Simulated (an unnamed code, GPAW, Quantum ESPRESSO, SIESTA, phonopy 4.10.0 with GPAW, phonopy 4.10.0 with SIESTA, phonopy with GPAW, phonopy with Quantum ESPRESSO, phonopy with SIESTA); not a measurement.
# KSrCl3 (Pm-3m): frozen phonons in the unit cell, part 2 of 2

Is this structure of KSrCl3 (Pm-3m) stable at the zone centre, and do the programs agree?

Quantum ESPRESSO 7.5; DFT LDA, plane waves, GBRV ultrasoft pseudopotentials (first level; the others are named where they enter).

So far, highest optical zone-centre mode (no LO-TO term) (cm⁻¹): step 5 (from forces to phonons, Quantum ESPRESSO LDA (own cell)) 278.

The structure was built from a prototype and need not be the compound's stable phase.

## Step 7: From forces to phonons, GPAW LDA

Level of this step: DFT LDA, scalar-relativistic, plane waves, GPAW PAW setups (phonopy 4.10.0 with GPAW).

File phonons.py:

```python
import numpy as np
import phonopy

ph = phonopy.load('phonopy_disp.yaml', produce_fc=False, is_nac=False)
f = np.load('forces.npy')
ph.forces = f - f.mean(axis=1, keepdims=True)
ph.produce_force_constants()
ph.symmetrize_force_constants()
ph.run_qpoints([[0, 0, 0]])
print('THz', np.round(ph.qpoints.frequencies[0], 3))
ph.set_irreps([0, 0, 0], degeneracy_tolerance=0.05)
ph.show_irreps()
```

Command:

```sh
$ python phonons.py
```

The program printed:

```text
THz [-2.263 -2.263 -2.263 -1.514 -1.514 -1.514 -0.    -0.    -0.     2.054
  2.054  2.054  8.436  8.436  8.436]

-------------------------------
  Irreducible representations
-------------------------------
q-point: [0. 0. 0.]
Point group: m-3m
Point group at q-point: m-3m

Original rotation matrices:

     1         2         3         4         5         6
 --------  --------  --------  --------  --------  --------
  1  0  0  -1  0  0   0 -1  0   0  1  0  -1  0  0   1  0  0
  0  1  0   0 -1  0   1  0  0  -1  0  0   0 -1  0   0  1  0
  0  0  1   0  0 -1   0  0  1   0  0 -1   0  0  1   0  0 -1

     7         8         9        10        11        12
 --------  --------  --------  --------  --------  --------
  0  1  0   0 -1  0   1  0  0  -1  0  0   0 -1  0   0  1  0
 -1  0  0   1  0  0   0 -1  0   0  1  0  -1  0  0   1  0  0
  0  0  1   0  0 -1   0  0 -1   0  0  1   0  0 -1   0  0  1

    13        14        15        16        17        18
 --------  --------  --------  --------  --------  --------
 -1  0  0   1  0  0   0  1  0   0 -1  0   0  0  1   0  0 -1
  0  1  0   0 -1  0   1  0  0  -1  0  0   1  0  0  -1  0  0
  0  0 -1   0  0  1   0  0 -1   0  0  1   0  1  0   0 -1  0

    19        20        21        22        23        24
 --------  --------  --------  --------  --------  --------
  0  0  1   0  0 -1   0  0  1   0  0 -1   0  0  1   0  0 -1
  0 -1  0   0  1  0  -1  0  0   1  0  0   0  1  0   0 -1  0
  1  0  0  -1  0  0   0 -1  0   0  1  0  -1  0  0   1  0  0

    25        26        27        28        29        30
 --------  --------  --------  --------  --------  --------
  0  0 -1   0  0  1   0  0 -1   0  0  1   0  0 -1   0  0  1
  1  0  0  -1  0  0   0 -1  0   0  1  0  -1  0  0   1  0  0
  0 -1  0   0  1  0  -1  0  0   1  0  0   0  1  0   0 -1  0

    31        32        33        34        35        36
 --------  --------  --------  --------  --------  --------
  0  0 -1   0  0  1   0  1  0   0 -1  0   1  0  0  -1  0  0
[...]
37        38        39        40        41        42
 --------  --------  --------  --------  --------  --------
[...]
43        44        45        46        47        48
 --------  --------  --------  --------  --------  --------
[...]
Transformation matrix:

 1.000  0.000  0.000
 0.000  1.000  0.000
 0.000  0.000  1.000

Rotation matrices after transformation matrix:

     E         i        C4        S4       C4^2       sgh
 --------  --------  --------  --------  --------  --------
[...]
C4        S4       C4^2       sgh       C2        sgd
 --------  --------  --------  --------  --------  --------
[...]
C4^2       sgh       C2        sgd       C3        S6
 --------  --------  --------  --------  --------  --------
[...]
C2        sgd       C3        S6        C4        S4
 --------  --------  --------  --------  --------  --------
[...]
C3        S6        C2        sgd       C3        S6
 --------  --------  --------  --------  --------  --------
[...]
C4        S4        C3        S6        C4        S4
 --------  --------  --------  --------  --------  --------
[...]
0  1  0   0 -1  0   0  0  1   0  0 -1   0  0  1   0  0 -1
  1  0  0  -1  0  0   1  0  0  -1  0  0   0 -1  0   0  1  0

    C3        S6        C2        sgd       C3        S6
 --------  --------  --------  --------  --------  --------
  0 -1  0   0  1  0  -1  0  0   1  0  0   0 -1  0   0  1  0
  0  0  1   0  0 -1   0  0  1   0  0 -1   0  0 -1   0  0  1
 -1  0  0   1  0  0   0  1  0   0 -1  0   1  0  0  -1  0  0

    C2        sgd       C3        S6        C4        S4
 --------  --------  --------  --------  --------  --------
 -1  0  0   1  0  0   0  1  0   0 -1  0   1  0  0  -1  0  0
  0  0 -1   0  0  1   0  0 -1   0  0  1   0  0 -1   0  0  1
  0 -1  0   0  1  0  -1  0  0   1  0  0   0  1  0   0 -1  0

Character table:

  1 (  -2.263): T1u
    ( 3,   0.0) ( 3, 180.0) ( 1,   0.0) ( 1, 180.0) ( 1, 180.0) ( 1,   0.0)
    ( 1,   0.0) ( 1, 180.0) ( 1, 180.0) ( 1,   0.0) ( 1, 180.0) ( 1,   0.0)
    ( 1, 180.0) ( 1,   0.0) ( 1, 180.0) ( 1,   0.0) ( 0,   0.0) ( 0,   0.0)
    ( 1, 180.0) ( 1,   0.0) ( 0,   0.0) ( 0,   0.0) ( 1,   0.0) ( 1, 180.0)
    ( 0,   0.0) ( 0,   0.0) ( 1, 180.0) ( 1,   0.0) ( 0,   0.0) ( 0,   0.0)
    ( 1,   0.0) ( 1, 180.0) ( 0,   0.0) ( 0,   0.0) ( 1,   0.0) ( 1, 180.0)
    ( 0,   0.0) ( 0,   0.0) ( 1, 180.0) ( 1,   0.0) ( 0,   0.0) ( 0,   0.0)
    ( 1, 180.0) ( 1,   0.0) ( 0,   0.0) ( 0,   0.0) ( 1,   0.0) ( 1, 180.0)

  4 (  -1.514): T2u
    ( 3,   0.0) ( 3, 180.0) ( 1, 180.0) ( 1,   0.0) ( 1, 180.0) ( 1,   0.0)
    ( 1, 180.0) ( 1,   0.0) ( 1, 180.0) ( 1,   0.0) ( 1,   0.0) ( 1, 180.0)
    ( 1, 180.0) ( 1,   0.0) ( 1,   0.0) ( 1, 180.0) ( 0,   0.0) ( 0,   0.0)
    ( 1,   0.0) ( 1, 180.0) ( 0,   0.0) ( 0,   0.0) ( 1, 180.0) ( 1,   0.0)
    ( 0,   0.0) ( 0,   0.0) ( 1,   0.0) ( 1, 180.0) ( 0,   0.0) ( 0,   0.0)
    ( 1, 180.0) ( 1,   0.0) ( 0,   0.0) ( 0,   0.0) ( 1, 180.0) ( 1,   0.0)
    ( 0,   0.0) ( 0,   0.0) ( 1,   0.0) ( 1, 180.0) ( 0,   0.0) ( 0,   0.0)
    ( 1,   0.0) ( 1, 180.0) ( 0,   0.0) ( 0,   0.0) ( 1, 180.0) ( 1,   0.0)

  7 (   0.000): T1u
[...]
10 (   2.054): T1u
[...]
13 (   8.436): T1u
    ( 3,   0.0) ( 3, 180.0) ( 1,   0.0) ( 1, 180.0) ( 1, 180.0) ( 1,   0.0)
    ( 1,   0.0) ( 1, 180.0) ( 1, 180.0) ( 1,   0.0) ( 1, 180.0) ( 1,   0.0)
    ( 1, 180.0) ( 1,   0.0) ( 1, 180.0) ( 1,   0.0) ( 0,   0.0) ( 0,   0.0)
    ( 1, 180.0) ( 1,   0.0) ( 0,   0.0) ( 0,   0.0) ( 1,   0.0) ( 1, 180.0)
    ( 0,   0.0) ( 0,   0.0) ( 1, 180.0) ( 1,   0.0) ( 0,   0.0) ( 0,   0.0)
    ( 1,   0.0) ( 1, 180.0) ( 0,   0.0) ( 0,   0.0) ( 1,   0.0) ( 1, 180.0)
    ( 0,   0.0) ( 0,   0.0) ( 1, 180.0) ( 1,   0.0) ( 0,   0.0) ( 0,   0.0)
    ( 1, 180.0) ( 1,   0.0) ( 0,   0.0) ( 0,   0.0) ( 1,   0.0) ( 1, 180.0)
```

Numbers from this step:

```yaml
highest_optical_zone_centre_mode_no_lo_to_term: 281.4 cm⁻¹
lowest_optical_zone_centre_mode: -75.48 cm⁻¹
```

No LO-TO term; unit eigenvectors of the mass-weighted matrix. The modes at Γ (shares of kinetic energy by element, %) (negative means imaginary):

```
mode  frequency (cm⁻¹)  symmetry  K %  Sr %  Cl %
   1             -75.5       T1u   63     0    36
   2             -75.5       T1u   63     0    36
   3             -75.5       T1u   63     0    36
   4             -50.5       T2u    0     0   100
   5             -50.5       T2u    0     0   100
   6             -50.5       T2u    0     0   100
   7               0.0       T1u   17    38    46
   8               0.0       T1u   17    38    46
   9               0.0       T1u   17    38    46
  10              68.5       T1u   20    38    42
  11              68.5       T1u   20    38    42
  12              68.5       T1u   20    38    42
  13             281.4       T1u    0    24    76
  14             281.4       T1u    0    24    76
  15             281.4       T1u    0    24    76
```

The highest optical mode goes from 278 cm⁻¹ in the first level to 281 cm⁻¹ in the same cell.

## Step 8: Side by side: Quantum ESPRESSO LDA GBRV ultrasoft 40 (own cell) and GPAW LDA 500

Both runs label their modes, so like is set beside like.

Worked out from the results:

| Item | Value |
| --- | --- |
| root-mean-square difference | 2.31 cm⁻¹ |
| largest difference | 3.87 cm⁻¹ |

Optical modes, paired by symmetry label. Frequencies side by side, by row:

| q (reciprocal lattice) | mode | Quantum ESPRESSO LDA GBRV ultrasoft 40 (own cell) (cm⁻¹) | GPAW LDA 500 (cm⁻¹) |
| --- | --- | --- | --- |
| 0 0 0 | 1 | -74.73 | -75.48 |
| 0 0 0 | 2 | -74.73 | -75.48 |
| 0 0 0 | 3 | -74.73 | -75.48 |
| 0 0 0 | 4 | -48.35 | -50.49 |
| 0 0 0 | 5 | -48.35 | -50.49 |
| 0 0 0 | 6 | -48.35 | -50.49 |
| 0 0 0 | 10 | 69.63 | 68.52 |
| 0 0 0 | 11 | 69.63 | 68.52 |
| 0 0 0 | 12 | 69.63 | 68.52 |
| 0 0 0 | 13 | 277.5 | 281.4 |
| 0 0 0 | 14 | 277.5 | 281.4 |
| 0 0 0 | 15 | 277.5 | 281.4 |

The largest difference on the solved modes is 3.9 cm⁻¹, 1.4 % of the first level's highest frequency, on a mode that goes from 278 to 281 cm⁻¹.

## Step 9: Forces on displaced atoms, SIESTA LDA DZP

Strictly confined atomic orbitals (DZP) keep the basis small; forces then carry an error of the basis and a ripple from the real-space grid.

This step: DFT LDA, numerical atomic orbitals (DZP), PseudoDojo norm-conserving pseudopotentials converted to PSML (SIESTA 5.4.2).

File forces.py:

```python
import os
import numpy as np
from ase.io import read, write
from ase.units import Rydberg
from ase.calculators.siesta import Siesta
from ase.calculators.siesta.parameters import Species
from glob import glob

def calculator(label):
    return Siesta(label='siesta', directory=label, command='mpirun -n 4 siesta < PREFIX.fdf > PREFIX.out', xc='PW92', basis_set='DZP',
                  energy_shift=0.02 * Rydberg, mesh_cutoff=800 * Rydberg, spin='non-polarized', pseudo_path=os.path.abspath('pseudo'), symlink_pseudos=True,
                  species=[Species(symbol=e, basis_set='DZP', pseudopotential=e + '.psml') for e in ['K', 'Sr', 'Cl']],
                  fdf_arguments={'kgrid.MonkhorstPack': ['4 0 0 0.0', '0 4 0 0.0', '0 0 4 0.0'], 'SCF.DM.Tolerance': 1e-6, 'MaxSCFIterations': 200, 'SCF.MustConverge': True,
                                 'ElectronicTemperature': '0.01 eV', 'SCF.Mixer.Weight': 0.2, 'SCF.Mixer.History': 8, 'Diag.ParallelOverK': True,
                                 'Grid.CellSampling': ['0.5 0.5 0.0', '0.5 0.0 0.5', '0.0 0.5 0.5']})

forces = []
for name in sorted(glob('POSCAR-*')):
    atoms = read(name, format='vasp')
    atoms.calc = calculator(name.replace('POSCAR', 'disp'))
    forces.append(atoms.get_forces())
    print(name, 'energy', round(atoms.get_potential_energy(), 6), 'eV  largest force', round(float(abs(forces[-1]).max()), 5), 'eV/A', flush=True)
np.save('forces.npy', np.array(forces))
```

File POSCAR:

```
K  Sr Cl
 1.0000000000000000
     5.4836095999999968    0.0000000000000000    0.0000000000000000
     0.0000000000000000    5.4836095999999968    0.0000000000000000
     0.0000000000000000    0.0000000000000000    5.4836095999999968
 K   Sr  Cl 
   1   1   3
Direct
  0.0000000000000000  0.0000000000000000  0.0000000000000000
  0.5000000000000000  0.5000000000000000  0.5000000000000000
  0.5000000000000000  0.5000000000000000  0.0000000000000000
  0.5000000000000000  0.0000000000000000  0.5000000000000000
  0.0000000000000000  0.5000000000000000  0.5000000000000000
```

File displace.py:

```python
import phonopy
from phonopy.interface.calculator import read_crystal_structure, write_supercells_with_displacements

cell, info = read_crystal_structure('POSCAR', interface_mode='vasp')
ph = phonopy.Phonopy(cell, supercell_matrix=[1, 1, 1], primitive_matrix='P')
ph.generate_displacements(distance=0.03)
write_supercells_with_displacements('vasp', ph.supercell, ph.supercells_with_displacements)
ph.save('phonopy_disp.yaml')
print(len(ph.supercells_with_displacements), 'displaced supercells of', len(ph.supercell), 'atoms')
```

Command:

```sh
$ python displace.py
$ python forces.py
```

The program printed:

```text
POSCAR-001 energy -3088.429365 eV  largest force 0.01759 eV/A
POSCAR-002 energy -3088.424968 eV  largest force 0.29879 eV/A
POSCAR-003 energy -3088.427067 eV  largest force 0.22527 eV/A
```

Worked out from the results:

```yaml
net_force_left_over_by_displaced_cell: 4.00e-5, 8.00e-5, 7.30e-4 eV/Å
```

The largest force components lie between 0.018 and 0.30 eV/Å.

## Step 10: From forces to phonons, SIESTA LDA DZP

phonons.py is that of step 7.

Command:

```sh
$ python phonons.py
```

The program printed:

```text
THz [-1.446 -1.446 -1.446 -1.43  -1.43  -1.43  -0.    -0.     0.     2.552
  2.552  2.552  9.915  9.915  9.915]

-------------------------------
  Irreducible representations
-------------------------------
q-point: [0. 0. 0.]
Point group: m-3m
Point group at q-point: m-3m

Original rotation matrices:

     1         2         3         4         5         6
 --------  --------  --------  --------  --------  --------
  1  0  0  -1  0  0   0 -1  0   0  1  0  -1  0  0   1  0  0
  0  1  0   0 -1  0   1  0  0  -1  0  0   0 -1  0   0  1  0
  0  0  1   0  0 -1   0  0  1   0  0 -1   0  0  1   0  0 -1

     7         8         9        10        11        12
 --------  --------  --------  --------  --------  --------
[...]
13        14        15        16        17        18
 --------  --------  --------  --------  --------  --------
[...]
37        38        39        40        41        42
[...]
43        44        45        46        47        48
[...]
Transformation matrix:

 1.000  0.000  0.000
 0.000  1.000  0.000
[...]
C2        sgd       C3        S6        C4        S4
[...]
C3        S6        C2        sgd       C3        S6
[...]
C4        S4        C3        S6        C4        S4
[...]
C3        S6        C2        sgd       C3        S6
 --------  --------  --------  --------  --------  --------
[...]
C2        sgd       C3        S6        C4        S4
 --------  --------  --------  --------  --------  --------
[...]
0  0 -1   0  0  1   0  0 -1   0  0  1   0  0 -1   0  0  1
  0 -1  0   0  1  0  -1  0  0   1  0  0   0  1  0   0 -1  0

Character table:

  1 (  -1.446): Not found. Try adjusting tolerance value in IRREPS.
    ( 6,   0.0) ( 6, 180.0) ( 0,   0.0) ( 0,   0.0) ( 2, 180.0) ( 2,   0.0)
    ( 0,   0.0) ( 0,   0.0) ( 2, 180.0) ( 2,   0.0) ( 0,   0.0) ( 0,   0.0)
    ( 2, 180.0) ( 2,   0.0) ( 0,   0.0) ( 0,   0.0) ( 0,   0.0) ( 0,   0.0)
[...]
7 (  -0.000): T1u
[...]
10 (   2.552): T1u
[...]
13 (   9.915): T1u
[...]
( 0,   0.0) ( 0,   0.0) ( 1, 180.0) ( 1,   0.0) ( 0,   0.0) ( 0,   0.0)
    ( 1, 180.0) ( 1,   0.0) ( 0,   0.0) ( 0,   0.0) ( 1,   0.0) ( 1, 180.0)
```

Worked out from the results:

```yaml
highest_optical_zone_centre_mode_no_lo_to_term: 330.7 cm⁻¹
lowest_optical_zone_centre_mode: -48.24 cm⁻¹
```

No LO-TO term; unit eigenvectors of the mass-weighted matrix. The modes at Γ (shares of kinetic energy by element, %) (negative means imaginary):

| mode | frequency (cm⁻¹) | K % | Sr % | Cl % |
| --- | --- | --- | --- | --- |
| 1 | -48.2 | 0 | 0 | 100 |
| 2 | -48.2 | 0 | 0 | 100 |
| 3 | -48.2 | 0 | 0 | 100 |
| 4 | -47.7 | 50 | 2 | 48 |
| 5 | -47.7 | 50 | 2 | 48 |
| 6 | -47.7 | 50 | 2 | 48 |
| 7 | 0.0 | 17 | 38 | 46 |
| 8 | 0.0 | 17 | 38 | 46 |
| 9 | 0.0 | 17 | 38 | 46 |
| 10 | 85.1 | 33 | 35 | 32 |
| 11 | 85.1 | 33 | 35 | 32 |
| 12 | 85.1 | 33 | 35 | 32 |
| 13 | 330.7 | 0 | 26 | 74 |
| 14 | 330.7 | 0 | 26 | 74 |
| 15 | 330.7 | 0 | 26 | 74 |

Displacements in mode 1 (-48.2 cm⁻¹), the largest set to 1:
```
K1   0.00  0.00  0.00
Sr2  0.00  0.00  0.00
Cl3 -1.00 -0.51  0.00
Cl4  1.00  0.00  0.08
Cl5  0.00  0.51 -0.08
```

Displacements in mode 12 (85.1 cm⁻¹), the largest set to 1:
```
K1  -0.11 -0.31 -1.00
Sr2  0.08  0.21  0.69
Cl3 -0.07 -0.19  0.60
Cl4 -0.07  0.19 -0.60
Cl5  0.07 -0.19 -0.60
```

The highest optical mode goes from 278 cm⁻¹ in the first level to 331 cm⁻¹ in the same cell.

## Step 11: Side by side: Quantum ESPRESSO LDA GBRV ultrasoft 40 (own cell) and SIESTA LDA DZP

Modes are paired by rank here, not by symmetry.

Numbers from this step:

```yaml
root_mean_square_difference: 30.71 cm⁻¹
largest_difference: 53.2 cm⁻¹
```

Mode numbers are those of the first run; the acoustic modes at Γ are left out. Frequencies side by side, by row:

```
q (reciprocal lattice)  mode  Quantum ESPRESSO LDA GBRV ultrasoft 40 (own cell) (cm⁻¹)  SIESTA LDA DZP (cm⁻¹)
                 0 0 0     1                                                    -74.73                 -48.24
                 0 0 0     2                                                    -74.73                 -48.24
                 0 0 0     3                                                    -74.73                 -48.24
                 0 0 0     4                                                    -48.35                 -47.69
                 0 0 0     5                                                    -48.35                 -47.69
                 0 0 0     6                                                    -48.35                 -47.69
                 0 0 0    10                                                     69.63                  85.12
                 0 0 0    11                                                     69.63                  85.12
                 0 0 0    12                                                     69.63                  85.12
                 0 0 0    13                                                     277.5                  330.7
                 0 0 0    14                                                     277.5                  330.7
                 0 0 0    15                                                     277.5                  330.7
```

The largest difference on the solved modes is 53.2 cm⁻¹, 19 % of the first level's highest frequency, between 278 and 331 cm⁻¹ as paired by rank.

## Step 12: The ladder

Results are set side by side.

Optical modes at the zone centre, no LO-TO term. Levels:

```csv
level,volume (Å³/atom),highest (cm⁻¹),median (cm⁻¹),lowest optical (cm⁻¹),imaginary modes
Quantum ESPRESSO LDA GBRV ultrasoft 40 (own cell),32.98,277.5,10.6,-74.7,6
GPAW LDA 500,32.98,281.4,9,-75.5,6
SIESTA LDA DZP,32.98,330.7,18.7,-48.2,6
```

The highest mode spans 277.5 to 330.7 cm⁻¹ over the rows.

## Step 13: Outcome

| Quantity | Value |
| --- | --- |
| space group after relaxation | Pm-3m |
| highest and lowest optical mode, Quantum ESPRESSO LDA GBRV ultrasoft 40 (own cell) | 278 and -75 cm⁻¹ |
| highest and lowest optical mode, GPAW LDA 500 | 281 and -76 cm⁻¹ |
| highest and lowest optical mode, SIESTA LDA DZP | 331 and -48 cm⁻¹ |
| highest optical zone-centre mode (no LO-TO term) (first level) | 277.5 cm⁻¹ |

What this shows: With Quantum ESPRESSO LDA the optical modes of KSrCl3 at the zone centre run from 75i to 278 cm⁻¹, so the structure is a saddle point at this level. Without the LO-TO term the highest polar mode is the transverse one. In the first level's cell, GPAW LDA 500 misses Quantum ESPRESSO LDA GBRV ultrasoft 40 by 0.83 %, and SIESTA LDA DZP, the farthest, misses it by 11 % of its highest frequency (root mean square). GPAW LDA 500 and SIESTA LDA DZP stand 11 % apart by the same measure. Imaginary modes count as negative numbers here; near zero a small change of the force constants moves a frequency far, so these shares overstate differences in soft modes and another measure could rank the levels otherwise. Where modes are paired by rank, a crossing of modes can hide larger changes than these shares show. Every level has imaginary modes at the zone centre, so this structure is a saddle point. No LO-TO term was added to the displaced-cell results, so polar modes near Γ lack their splitting. These are harmonic frequencies at zero temperature: anharmonic shifts and linewidths and thermal expansion are left out. The unnamed code's run uses PAW files made for PBE under another functional. The structure is a hypothetical one, built on a prototype.

[Host names and launcher messages were left out of these logs when they were recorded.]

[Logs are printed without paths, hosts, clocks, repeated set-up lines and the standing remarks that a program may print on its own settings, such as how far it seeks lower states.]

[Hosts, paths, dates, database ids (printed as entryN), source tags and the programs' standing remarks are cut or masked in the printed files.]
